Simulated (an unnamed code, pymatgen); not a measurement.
**Powder indexing, worked**

A single-phase powder gives the lines below with Mo Kα (mean) X-rays, λ = 0.71073 Å. Its formula is Cd3Cu. Its calculated density is 8.60 g/cm³.

Simulated with pymatgen: kinematic powder X-ray diffraction, neutral independent atoms without anomalous dispersion, Lorentz-polarisation factor of an unpolarised beam without monochromator; no thermal factor. Listed are lines of intensity 1 or more between 1° and 55°.

2θ in degrees (relative intensity): 9.567 (3.5), 13.545 (3.0), 16.609 (100), 19.201 (50), 21.493 (1.8), 23.572 (1.4), 27.284 (35), 32.111 (42), 33.580 (12), 38.969 (5.4), 42.628 (16), 43.792 (14), 48.223 (10), 51.354 (11)

**Task.** Index the lines, give the cell and say what the absences tell of the space group.

Take 1/d² = (2 sin θ/λ)² for each line. The values are whole multiples N of one number, 0.055063 Å⁻², so the metric is cubic with N = h² + k² + l².

| 2θ (°) | 1/d² (Å⁻²) | N | hkl | a = d√N (Å) |
| --- | --- | --- | --- | --- |
| 9.567 | 0.05507 | 1 | 100 | 4.2614 |
| 13.545 | 0.11012 | 2 | 110 | 4.2616 |
| 16.609 | 0.16519 | 3 | 111 | 4.2615 |
| 19.201 | 0.22025 | 4 | 200 | 4.2615 |
| 21.493 | 0.27532 | 5 | 210 | 4.2615 |
| 23.572 | 0.33037 | 6 | 211 | 4.2616 |
| 27.284 | 0.44049 | 8 | 220 | 4.2616 |
| 32.111 | 0.60570 | 11 | 311 | 4.2616 |
| 33.580 | 0.66075 | 12 | 222 | 4.2616 |
| 38.969 | 0.88100 | 16 | 400 | 4.2616 |
| 42.628 | 1.04619 | 19 | 331 | 4.2616 |
| 43.792 | 1.10126 | 20 | 420 | 4.2616 |
| 48.223 | 1.32149 | 24 | 422 | 4.2616 |
| 51.354 | 1.48670 | 27 | 511, 333 | 4.2616 |

Cell: a = 4.2616 Å; volume 77.4 Å³.

In the true structure no condition holds for general hkl: the lattice is primitive. The space group sets no further condition on zones or rows. Absences alone leave P23, Pm-3, P432, P-43m and Pm-3m; intensities must choose among them.

Z = ρV/(1.6605 M) = 8.60 × 77.4/(1.6605 × 400.78) = 1.00, so Z = 1.

The structure behind the pattern is Cd₃Cu in Pm-3m (no. 221):

| site | atom | x | y | z |
| --- | --- | --- | --- | --- |
| 3c | Cd | 1/2 | 1/2 | 0 |
| 1a | Cu | 0 | 0 | 0 |

The structure is made up (other elements in a known structure type) and was relaxed with DFT (PBE) in that symmetry; it need not be stable.

Wall times of the underlying runs (Cd3Cu), all on 4 threads of Arm Neoverse V2, shared host:

| program | run | level | atoms | k-mesh | cutoff | wall time |
| --- | --- | --- | --- | --- | --- | --- |
| pymatgen | X-ray powder pattern | – | – | – | – | 1.4 s |
| unnamed code | cell relaxation | PBE, spin-polarised | 4 | 6×6×6 | 420 eV | 7.1 s |

[A formula made up here can match a known compound.]
